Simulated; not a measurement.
**HfO2 (model cell, started as CdI2 type): modes against epitaxial strain**

How do the modes of HfO2 (model cell, started as CdI2 type) change when it is clamped to substrates of other lattice constants?

Program: an electronic-structure code. Level of theory: DFT PBEsol, scalar-relativistic, plane waves, PAW. Results are calculated unless marked as measured.

The structure was built from a prototype and need not be the compound's stable phase.

**1. The structure**

The structure is trigonal, space group P-3m1 (No. 164). Conventional cell: a = 3.059 Å, b = 3.059 Å, c = 4.956 Å, α = 90.00°, β = 90.00°, γ = 120.00°. Nearest to Hf lie 6 O at 2.16 Å. Nearest to O lie 3 Hf at 2.16 Å. Farther neighbours and most contacts between anions are not listed.

**2. Rough relaxation**

The start is far from rest, so a relaxation with loose tolerances brings it close first.

The input, input.yaml:

```yaml
crystal:
  lattice:
    - [3.0595, 0.0, 0.0]
    - [-1.52975, 2.6496, 0.0]
    - [0.0, 0.0, 4.95639]
  atoms:
    - { symbol: Hf, position: [0.0, 0.0, 0.0] }
    - { symbol: O, position: [0.333333, 0.666667, 0.25] }
    - { symbol: O, position: [0.666667, 0.333333, 0.75] }
kpoints:
  mp_grid: { grid: [9, 9, 4] }
hamiltonian:
  xc: pbesol
scf:
  occupations: { method: gaussian, width: 0.1 }
output:
  forces: true
  stress: true
  eigenvalues: true
relax:
  adjacent_minimum: "off"
  f_tol: 0.05
  max_steps: 80
  cell: { stress_tol: 0.5 }
```

Launch:

```
$ dft run input.yaml --threads 8 --pin off --max-ram 14336MiB --backend cpu --events-out ev --progress --plain --runs-dir out
```

Numbers of over 12 decimals in the logs are rounded to 6 here.

What it wrote:

```text
[...]
F+E_penalty+E_count = -16724.46114882 eV   max|allowed force component| = 1.854e-3 eV/Å   (the final SCF, on the basis selected at the relaxed cell)
  cell:  # Å, volume = 44.3003 Å³
    - [3.218758, 0, 0]
    - [-1.609379, 2.787526, 4.728793158714534e-18]
    - [0, 8.845758693836835e-18, 4.937414]
  atoms:
    - { symbol: Hf, position: [0, 0, 0.0] }
    - { symbol: O, position: [0.333333, 0.666667, 0.195408] }
    - { symbol: O, position: [0.666667, 0.333333, 0.804592] }
[key lines of the parts left out:]
SCF converged after 6 iterations
Free energy (F): -16724.461149 eV
Fermi energy:    11.227991 eV
P = ⅓ Tr σ = 0.1575 GPa (1.575 kbar)
```

It took 16 s on 8 threads of Arm Neoverse N1, shared host; peak memory 0.39 GiB.

Step by step:

```tsv
step	energy less that of the first step (eV)	largest force component (eV/Å)	pressure (GPa)	volume (Å³)
1	0.0000	3.5704	-6.31	40.18
2	-1.0018	0.5709	-0.71	42.17
3	-1.0227	0.0427	0.66	43.69
4	-1.0219	0.0259	-0.43	43.92
5	-1.0225	0.0004	0.00	43.82
6*	-1.0513	0.0062	0.93	43.82
7	-1.0505	0.0020	0.13	44.30
8*	-1.0527	0.0019	0.16	44.30
```

Relaxation steps marked * repeat the geometry before them on a plane-wave basis chosen anew for their cell, so energy and pressure can jump there.

Forces are held to the 12 operations that the run works with; a distortion that breaks them can't arise in this run.

```tsv
conventional cell, symmetrised	before	after	change
a (Å)	3.059	3.219	+5.2 %
b (Å)	3.059	3.219	+5.2 %
c (Å)	4.956	4.937	-0.4 %
volume (Å³/atom)	13.39	14.77	+10.3 %
```

The atoms that moved most (Å, as changes of fractional coordinates times the final cell):

```tsv
atom	dx	dy	dz	length
O3	0.000	0.000	0.270	0.270
O2	0.000	0.000	-0.270	0.270
```

Final coordinates:

```cif
data_structure
_symmetry_space_group_name_H-M 'P 1'
_symmetry_Int_Tables_number 1
_cell_length_a 3.2188
_cell_length_b 3.2188
_cell_length_c 4.9374
_cell_angle_alpha 90.000
_cell_angle_beta 90.000
_cell_angle_gamma 120.000
_cell_volume 44.30
loop_
_atom_site_label
_atom_site_type_symbol
_atom_site_fract_x
_atom_site_fract_y
_atom_site_fract_z
_atom_site_occupancy
Hf1 Hf 0.00000 0.00000 0.00000 1
O2 O 0.33333 0.66667 0.19541 1
O3 O 0.66667 0.33333 0.80459 1
```

A gap read on the k-mesh alone can miss the band edges.

Numbers from this step:

* pressure: 0.1575 GPa
* gap on the k-mesh: 4.690 eV
* volume per atom: 14.77 Å³
* direct gap on mesh: 4.980 eV

In this step the volume went from 13.39 to 14.77 Å³/atom.

**3. Bringing the structure to rest**

Harmonic phonons are second derivatives at a point where the forces vanish, and they are wanted at zero stress, so atoms and cell are relaxed first.

The input, input.yaml:

```yaml
crystal:
  lattice:
    - [3.2187576539, 0.0, 0.0]
    - [-1.609378827, 2.7875258969, 0.0]
    - [0.0, 0.0, 4.9374144867]
  atoms:
    - { symbol: Hf, position: [0.0, 0.0, 0.0] }
    - { symbol: O, position: [0.3333333333, 0.6666666667, 0.1954076642] }
    - { symbol: O, position: [0.6666666667, 0.3333333333, 0.8045923358] }
kpoints:
  mp_grid: { grid: [9, 9, 4] }
hamiltonian:
  xc: pbesol
scf:
  occupations: { method: gaussian, width: 0.02 }
output:
  forces: true
  stress: true
  eigenvalues: true
  write_density: true
  write_potential: true
  elf: true
  volumetric_format: npy
relax:
  adjacent_minimum: "off"
  f_tol: 0.005
  max_steps: 80
  cell: { stress_tol: 0.05 }
```

What it wrote:

```text
[...]
Crystal: 3 atoms, lattice volume = 44.300 Å³
Basis set: ecut = 420 eV, 881 PW (Γ), exchange–correlation on 48×48×72 points (8 copies of the dense FFT grid, shifted against one another)
Bands: 23, of which v1, the nominal top of the filled ones, is band 19 counted from 1 (18 counted from 0)
Symmetry: 12 space group operations
[...]
k-points: 43 of 324
[...]
SCF iter   1: F=—  HF=-16724.483978 eV  |F-HF|=—  |Δ(HF+E_count)|=         —  Δρ=1.58e-2  dr2=9.57e-2  ethr=1.77e-3  ⟨swp⟩=5.9  Hψ=3930  notcnv=0
[...]
SCF iter   7: F=-16724.461149 eV  HF=-16724.461149 eV  |F-HF|=2.55e-8  |Δ(HF+E_count)|=   2.41e-7  Δρ=5.87e-6  dr2=1.47e-8  ethr=2.63e-10  ⟨swp⟩=10.5  Hψ=7691  notcnv=0
SCF 1 converged in 7 iterations: F = -16724.461149 eV  dr2 = 1.47e-8
[...]
relax step   1: F+E_penalty+E_count = -16724.46114882 eV  Δ(F+E_penalty+E_count) = +0.000e0 eV  max|allowed force component| = 1.864e-3 eV/Å  Δτ_max = 0.0000 Å  P = +0.157 GPa  Ω = 44.300 Å³  (7 SCF iters, dr2 threshold 1.00e-7 eV, accepted)
Crystal: 3 atoms, lattice volume = 44.586 Å³
[...]
SCF iter   6: F=-16724.460261 eV  HF=-16724.460261 eV  |F-HF|=1.11e-7  |Δ(HF+E_count)|=   4.32e-7  Δρ=1.31e-5  dr2=5.76e-8  ethr=3.65e-10  ⟨swp⟩=10.4  Hψ=8027  notcnv=0
SCF 2 converged in 6 iterations: F = -16724.460261 eV  dr2 = 5.76e-8
  Residual-converged pass: ⟨swp⟩=1.0  Hψ=1161  notcnv=0  max |occ|·‖R‖ = 7.0e-9 eV (tolerance 1.0e-8 eV)  dr2=5.76e-8  dr2_onsite=1.08e-8  max |Δocc| = 0.0e0
relax step   2: F+E_penalty+E_count = -16724.46026143 eV  Δ(F+E_penalty+E_count) = +8.874e-4 eV  max|allowed force component| = 8.162e-3 eV/Å  Δτ_max = 0.0065 Å  P = -0.000 GPa  Ω = 44.586 Å³  energy of the carried Pulay correction = -1.165e-3 eV  (6 SCF iters, dr2 threshold 1.39e-7 eV, accepted)
Crystal: 3 atoms, lattice volume = 44.845 Å³
[...]
SCF iter   6: F=-16724.459355 eV  HF=-16724.459355 eV  |F-HF|=8.85e-8  |Δ(HF+E_count)|=   2.74e-7  Δρ=1.18e-5  dr2=4.91e-8  ethr=2.25e-10  ⟨swp⟩=10.2  Hψ=7716  notcnv=0
SCF 3 converged in 6 iterations: F = -16724.459355 eV  dr2 = 4.91e-8
[...]
relax step   3: F+E_penalty+E_count = -16724.45935473 eV  Δ(F+E_penalty+E_count) = +9.067e-4 eV  max|allowed force component| = 2.598e-3 eV/Å  Δτ_max = 0.0050 Å  P = -0.010 GPa  Ω = 44.845 Å³  energy of the carried Pulay correction = -2.210e-3 eV  (6 SCF iters, dr2 threshold 8.55e-8 eV, accepted)
[... from here on, the SCF cycles and remarks between the steps are left out ...]
relax step   4: F+E_penalty+E_count = -16724.46186925 eV  Δ(F+E_penalty+E_count) = -2.515e-3 eV  max|allowed force component| = 2.751e-3 eV/Å  Δτ_max = 0.0000 Å  P = +0.085 GPa  Ω = 44.845 Å³  stress off target by 1.48e-1 GPa  SCF on the basis re-selected at this cell (its energy is not comparable with the rows above)  (8 SCF iters)
relax step   5: F+E_penalty+E_count = -16724.46062649 eV  Δ(F+E_penalty+E_count) = +1.243e-3 eV  max|allowed force component| = 2.784e-3 eV/Å  Δτ_max = 0.0078 Å  P = +0.056 GPa  Ω = 45.205 Å³  energy of the carried Pulay correction = -1.484e-3 eV  (7 SCF iters, dr2 threshold 5.45e-8 eV, accepted)
relax step   6: F+E_penalty+E_count = -16724.45998109 eV  Δ(F+E_penalty+E_count) = +6.454e-4 eV  max|allowed force component| = 3.388e-2 eV/Å  Δτ_max = 0.0008 Å  P = -0.233 GPa  Ω = 45.347 Å³  energy of the carried Pulay correction = -2.086e-3 eV  (7 SCF iters, dr2 threshold 1.16e-8 eV, rejected (line search))
relax step   7: F+E_penalty+E_count = -16724.46035994 eV  Δ(F+E_penalty+E_count) = +2.665e-4 eV  max|allowed force component| = 2.264e-4 eV/Å  Δτ_max = 0.0012 Å  P = +0.009 GPa  Ω = 45.272 Å³  energy of the carried Pulay correction = -1.767e-3 eV  (9 SCF iters, accepted)
relax step   8: F+E_penalty+E_count = -16724.45997966 eV  Δ(F+E_penalty+E_count) = +3.803e-4 eV  max|allowed force component| = 1.460e-4 eV/Å  Δτ_max = 0.0019 Å  P = +0.001 GPa  Ω = 45.363 Å³  energy of the carried Pulay correction = -2.155e-3 eV  (8 SCF iters, accepted)
relax step   9: F+E_penalty+E_count = -16724.46226804 eV  Δ(F+E_penalty+E_count) = -2.288e-3 eV  max|allowed force component| = 2.852e-5 eV/Å  Δτ_max = 0.0000 Å  P = +0.043 GPa  Ω = 45.363 Å³  stress off target by 1.14e-1 GPa  SCF on the basis re-selected at this cell (its energy is not comparable with the rows above)  (6 SCF iters)
relax step  10: F+E_penalty+E_count = -16724.46099492 eV  Δ(F+E_penalty+E_count) = +1.273e-3 eV  max|allowed force component| = 1.027e-3 eV/Å  Δτ_max = 0.0070 Å  P = +0.024 GPa  Ω = 45.703 Å³  energy of the carried Pulay correction = -1.422e-3 eV  (7 SCF iters, dr2 threshold 3.23e-8 eV, accepted)
relax step  11: F+E_penalty+E_count = -16724.46055556 eV  Δ(F+E_penalty+E_count) = +4.394e-4 eV  max|allowed force component| = 4.985e-4 eV/Å  Δτ_max = 0.0021 Å  P = +0.000 GPa  Ω = 45.806 Å³  energy of the carried Pulay correction = -1.870e-3 eV  (9 SCF iters, accepted)
relax step  12: F+E_penalty+E_count = -16724.46249712 eV  Δ(F+E_penalty+E_count) = -1.942e-3 eV  max|allowed force component| = 4.079e-4 eV/Å  Δτ_max = 0.0000 Å  P = +0.018 GPa  Ω = 45.806 Å³  stress off target by 7.47e-2 GPa  SCF on the basis re-selected at this cell (its energy is not comparable with the rows above)  (6 SCF iters)
relax step  13: F+E_penalty+E_count = -16724.46142817 eV  Δ(F+E_penalty+E_count) = +1.069e-3 eV  max|allowed force component| = 1.715e-3 eV/Å  Δτ_max = 0.0055 Å  P = +0.006 GPa  Ω = 46.082 Å³  energy of the carried Pulay correction = -1.139e-3 eV  (7 SCF iters, dr2 threshold 1.39e-8 eV, accepted)
[...]
SCF iter   6: F=-16724.462655 eV  HF=-16724.462655 eV  |F-HF|=5.09e-11  |Δ(HF+E_count)|=  6.91e-10  Δρ=1.84e-7  dr2=2.38e-11  ethr=1.00e-12  ⟨swp⟩=5.3  Hψ=5694  notcnv=0
SCF 14 converged in 6 iterations: F = -16724.462655 eV  dr2 = 2.38e-11
relax step  14: F+E_penalty+E_count = -16724.46265549 eV  Δ(F+E_penalty+E_count) = -1.227e-3 eV  max|allowed force component| = 1.562e-3 eV/Å  Δτ_max = 0.0000 Å  P = +0.019 GPa  Ω = 46.082 Å³  stress off target by 4.51e-2 GPa  SCF on the basis re-selected at this cell (its energy is not comparable with the rows above)  (6 SCF iters)
[...]
SCF converged after 6 iterations
Free energy (F): -16724.462655 eV
[...]
Internal energy: -16724.462655 eV  (E = F + TS)
E sigma→0 (E₀):  -16724.462655 eV
Fermi energy:    10.586693 eV
[...]
--- Forces (eV/Å), atoms counted from 1 ---
  atom   1  Hf    -0.00000000    -0.00000000     0.00000000
  atom   2  O      0.00000000    -0.00000000    -0.00156197
  atom   3  O     -0.00000000     0.00000000     0.00156197
  max |Σ_I F_I| component: 6.94e-18 eV/Å
--- Stress (GPa, compression-positive) ---
        0.005737       0.000000      -0.000000
        0.000000       0.005737       0.000000
        0.000000       0.000000       0.045118
  P = ⅓ Tr σ = 0.0189 GPa (0.189 kbar)
--- Band table (eV; the first three rows and the last of 43) ---
  k-point 0: bands = [... 15 lower, 4.6022, 7.9104, 7.9921, 7.9921, 13.3582, 13.3582, 13.4580, 16.0331]
  k-point 1: bands = [... 15 lower, 4.8049, 7.5652, 7.9820, 7.9820, 13.3434, 13.3434, 13.8514, 16.1222]
  k-point 2: bands = [... 15 lower, 5.0573, 7.1844, 7.9718, 7.9718, 13.3287, 13.3287, 14.3059, 16.3247]
  k-point 42: bands = [... 15 lower, 5.2607, 7.0938, 7.0938, 7.4561, 13.4972, 14.7015, 14.7015, 18.5841]
--- Relaxed structure (10 steps of the walk, 9 accepted, 4 SCFs on fresh bases) ---
[...]
cell:  # Å, volume = 46.0819 Å³
    - [3.219159, 2.8871122666000684e-11, 0]
    - [-1.609580, 2.787874, 0]
    - [0, 0, 5.134702]
  atoms:
    - { symbol: Hf, position: [0, 0, -1.171141617169379e-19] }
    - { symbol: O, position: [0.333333, 0.666667, 0.187937] }
    - { symbol: O, position: [0.666667, 0.333333, 0.812063] }
```

Elapsed: 30 s, on 8 threads; peak memory 0.42 GiB.

Relaxation path:

```tsv
step	energy less that of the first step (eV)	largest force component (eV/Å)	pressure (GPa)	volume (Å³)
1	0.0000	0.0019	0.16	44.30
2	0.0009	0.0082	0.00	44.59
3	0.0018	0.0026	-0.01	44.85
4*	-0.0007	0.0028	0.09	44.85
5	0.0005	0.0028	0.06	45.20
6	0.0012	0.0339	-0.23	45.35
7	0.0008	0.0002	0.01	45.27
8	0.0012	0.0001	0.00	45.36
9*	-0.0011	0.0000	0.04	45.36
10	0.0002	0.0010	0.02	45.70
11	0.0006	0.0005	0.00	45.81
12*	-0.0013	0.0004	0.02	45.81
13	-0.0003	0.0017	0.01	46.08
14*	-0.0015	0.0016	0.02	46.08
```

Relaxation steps marked * repeat the geometry before them on a plane-wave basis chosen anew for their cell, so energy and pressure can jump there. Relaxation step 6 was tried and not accepted.

Forces are held to the 12 operations that the run works with; a distortion that breaks them can't arise in this run.

```tsv
conventional cell, symmetrised	before	after	change
a (Å)	3.219	3.219	+0.0 %
b (Å)	3.219	3.219	+0.0 %
c (Å)	4.937	5.135	+4.0 %
volume (Å³/atom)	14.77	15.36	+4.0 %
```

The atoms that moved most (Å, as changes of fractional coordinates times the final cell):

```tsv
atom	dx	dy	dz	length
O2	0.000	0.000	-0.038	0.038
O3	0.000	0.000	0.038	0.038
```

Final coordinates:

```cif
data_structure
_symmetry_space_group_name_H-M 'P 1'
_symmetry_Int_Tables_number 1
_cell_length_a 3.2192
_cell_length_b 3.2192
_cell_length_c 5.1347
_cell_angle_alpha 90.000
_cell_angle_beta 90.000
_cell_angle_gamma 120.000
_cell_volume 46.08
loop_
_atom_site_label
_atom_site_type_symbol
_atom_site_fract_x
_atom_site_fract_y
_atom_site_fract_z
_atom_site_occupancy
Hf1 Hf 0.00000 0.00000 0.00000 1
O2 O 0.33333 0.66667 0.18794 1
O3 O 0.66667 0.33333 0.81206 1
```

Numbers from this step:

```
pressure           : 0.01886 GPa
gap on the k-mesh  : 4.768 eV
volume per atom    : 15.36 Å³
direct gap on mesh : 5.021 eV
```

Electrostatic potential energy in the ac plane at fractional y = 0.333, with atoms of O within 0.2 Å of it. With pseudopotentials it is smooth inside the atoms' cores, unlike the true potential.

Ten even steps from '0' (-29 eV) to '9' (16 eV):
```
65444567888778877
66555677864224777
76666778620000377
77777788400000168
88888888400000168
88888988510000279
99999999841001589
99999999985446899
99999999999999999
99999999999999999
99999999999999999
99999999999999999
99999999999999999
99999999999999999
99999999999999999
99999999999999999
99999999999999999
99999999999999999
99999999999999999
98888889999999999
88888888999999998
87777788889999888
76666778888988887
66555677888888887
65445567888888877
65444567888888877
```
Columns run along a (3.2 Å; values clipped at the 3rd and 97th percentile), rows up along c (5.1 Å). Atoms in or near the plane, at fractional coordinates: O at (0.67, 0.81).

Valence density in the ac plane at fractional y = 0.333, with atoms of O within 0.2 Å of it. It is the smooth field of the valence electrons, not physical close to the nuclei.

Values in e/Å³, 22 rows by 14 columns, each cell a mean:
```
0.5 0.8 0.9 0.8 0.6 0.4 0.4 0.6 0.9 1.1 1.0 0.8 0.5 0.4
0.4 0.5 0.5 0.5 0.4 0.4 0.7 1.2 2.1 2.9 2.6 1.7 0.9 0.5
0.3 0.3 0.3 0.3 0.3 0.5 1.0 2.2 4.1 5.5 4.9 3.1 1.5 0.6
0.3 0.2 0.2 0.2 0.2 0.5 1.1 2.8 5.4 7.0 6.4 4.1 1.8 0.7
0.2 0.1 0.1 0.1 0.2 0.4 1.0 2.5 4.9 6.6 5.9 3.7 1.6 0.6
0.2 0.1 0.1 0.1 0.1 0.3 0.6 1.4 2.8 3.9 3.4 2.1 0.9 0.4
0.1 0.1 0.0 0.0 0.1 0.1 0.3 0.6 1.0 1.4 1.2 0.8 0.4 0.2
0.1 0.0 0.0 0.0 0.0 0.1 0.1 0.2 0.4 0.4 0.4 0.3 0.2 0.1
0.0 0.0 0.0 0.0 0.0 0.0 0.1 0.1 0.1 0.2 0.1 0.1 0.1 0.0
0.0 0.0 0.0 0.0 0.0 0.0 0.0 0.0 0.0 0.1 0.1 0.0 0.0 0.0
0.0 0.0 0.0 0.0 0.0 0.0 0.0 0.0 0.0 0.0 0.0 0.0 0.0 0.0
0.0 0.0 0.0 0.0 0.0 0.0 0.0 0.0 0.0 0.0 0.0 0.0 0.0 0.0
0.0 0.0 0.0 0.0 0.0 0.0 0.0 0.0 0.0 0.0 0.0 0.0 0.0 0.0
0.1 0.1 0.1 0.1 0.1 0.0 0.0 0.0 0.0 0.0 0.0 0.0 0.0 0.0
0.1 0.1 0.2 0.1 0.1 0.1 0.1 0.0 0.0 0.0 0.0 0.0 0.0 0.1
0.2 0.2 0.3 0.3 0.2 0.1 0.1 0.1 0.0 0.0 0.0 0.0 0.1 0.1
0.3 0.4 0.4 0.4 0.3 0.2 0.1 0.1 0.0 0.0 0.0 0.1 0.1 0.1
0.3 0.5 0.6 0.5 0.4 0.3 0.2 0.1 0.1 0.1 0.1 0.1 0.1 0.2
0.4 0.6 0.7 0.6 0.5 0.3 0.2 0.1 0.1 0.1 0.1 0.1 0.1 0.2
0.4 0.7 0.8 0.7 0.5 0.3 0.2 0.1 0.1 0.1 0.1 0.1 0.2 0.2
0.5 0.8 1.0 0.9 0.6 0.3 0.2 0.2 0.2 0.2 0.2 0.2 0.2 0.3
0.6 0.9 1.1 1.0 0.7 0.4 0.3 0.3 0.4 0.4 0.4 0.3 0.3 0.3
```
Columns run along a (3.2 Å), rows up along c (5.1 Å). Atoms in or near the plane, at fractional coordinates: O at (0.67, 0.81).

ELF in the ac plane at fractional y = 0.333, with atoms of O within 0.2 Å of it. It is the smooth field of the valence electrons, not physical close to the nuclei.

Ten even steps from '_' (0.00) to '@' (0.84):
```
..::----::......==##%%@@%%%%**--..
....::::......--##@@@@@@@@@@%%++::
............::**@@@@%%%%%%@@@@%%==
--..______..==%%@@@@##==++##@@@@**
==..______::++%%@@@@**--==##@@@@%%
++::______--**@@@@@@%%****%%@@@@%%
++::______--**%%@@@@@@@@@@@@@@@@%%
==..______::++##@@@@@@@@@@@@@@%%##
--..______..==**##%%@@@@@@@@%%##++
..__________::==++####%%####**++--
______________..--==++++++++--::..
__________________....::::....____
__________________________________
__________________________________
____......________________________
..::------::..____________________
--==++++++==::..________________..
==********++==::..____________..--
++**######**++--..____________..--
++**######**++--..____________::--
==++++**++++==--..____________..--
----======----::..____________..::
::::::::::::......____________....
..::::::::....____....::......__..
..::::--::....__..::--====--......
..::------::....::==**####++--....
```
Columns run along a (3.2 Å), rows up along c (5.1 Å). Atoms in or near the plane, at fractional coordinates: O at (0.67, 0.81).

In this step the volume went from 14.77 to 15.36 Å³/atom.

[end of part 1 of 3]

[Logs are printed without paths, hosts, clocks, repeated set-up lines and the standing remarks that a program may print on its own settings, such as how far it seeks lower states.]

[Hosts, paths, dates, database ids (printed as entryN), source tags and the programs' standing remarks are cut or masked in the printed files.]
